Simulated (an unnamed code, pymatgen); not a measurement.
## An unknown phase: cell and symmetry from its lines

The list is the powder pattern of one crystalline phase, taken with Cu Kα1 X-rays, λ = 1.54056 Å. Its formula is Al3AgP.

The pattern is calculated, not measured: kinematic powder X-ray diffraction, neutral independent atoms without anomalous dispersion, Lorentz-polarisation factor of an unpolarised beam without monochromator (pymatgen; isotropic B of 0.34 Å² (Ag), 0.47 Å² (P) and 0.33 Å² (Al)). Listed are all lines between 5° and 90°.

```tsv
2θ (°)	d (Å)	I
19.036	4.6582	22.3
27.048	3.2939	100.0
33.286	2.6894	74.9
38.625	2.3291	68.9
43.401	2.0832	12.1
47.788	1.9017	38.0
55.771	1.6469	43.6
59.481	1.5527	5.4
63.055	1.4731	15.2
66.519	1.4045	26.8
69.894	1.3447	14.1
73.198	1.2920	2.2
76.445	1.2450	16.7
82.819	1.1646	6.4
85.967	1.1298	2.8
89.104	1.0980	8.6
```

**Task.** Index the lines, give the cell and say what the absences tell of the space group.

Take 1/d² = (2 sin θ/λ)² for each line. The values are whole multiples N of one number, 0.046085 Å⁻², so the metric is cubic with N = h² + k² + l².

```
2θ (°)  1/d² (Å⁻²)   N       hkl  a = d√N (Å)
19.036     0.04608   1       100       4.6583
27.048     0.09217   2       110       4.6582
33.286     0.13825   3       111       4.6583
38.625     0.18434   4       200       4.6582
43.401     0.23043   5       210       4.6582
47.788     0.27651   6       211       4.6582
55.771     0.36868   8       220       4.6582
59.481     0.41476   9  221, 300       4.6583
63.055     0.46084  10       310       4.6583
66.519     0.50693  11       311       4.6582
69.894     0.55301  12       222       4.6582
73.198     0.59910  13       320       4.6582
76.445     0.64519  14       321       4.6582
82.819     0.73736  16       400       4.6582
85.967     0.78343  17  410, 322       4.6583
89.104     0.82952  18  411, 330       4.6582
```

Cell: a = 4.6582 Å; volume 101.1 Å³.

In the true structure no condition holds for general hkl: the lattice is primitive. The space group sets no further condition on zones or rows. Absences alone leave P23, Pm-3, P432, P-43m and Pm-3m; intensities must choose among them.

In the model, 1 formula unit of Al3AgP fills the cell, 20.2 Å³ a site, density 3.61 g/cm³.

The pattern was computed from this structure, Al₃AgP, Pm-3m (no. 221):

```csv
site,atom,x,y,z
1a,Ag,0,0,0
1b,P,1/2,1/2,1/2
3c,Al,1/2,0,1/2
```

The structure is made up (other elements in a known structure type) and was relaxed with DFT (PBEsol) in that symmetry; it need not be stable.

Run times and hardware (Al3AgP), all on 4 threads of Arm Neoverse V1, shared host:

| program | run | level | atoms | k-mesh | cutoff | wall time |
| --- | --- | --- | --- | --- | --- | --- |
| pymatgen | X-ray powder pattern | – | – | – | – | 1.5 s |
| unnamed code | cell relaxation | PBEsol | 5 | 6×6×6 | 420 eV | 5 s |

[Logs are printed without paths, hosts, clocks, repeated set-up lines and the standing remarks that a program may print on its own settings, such as how far it seeks lower states.]

[A formula made up here can match a known compound.]
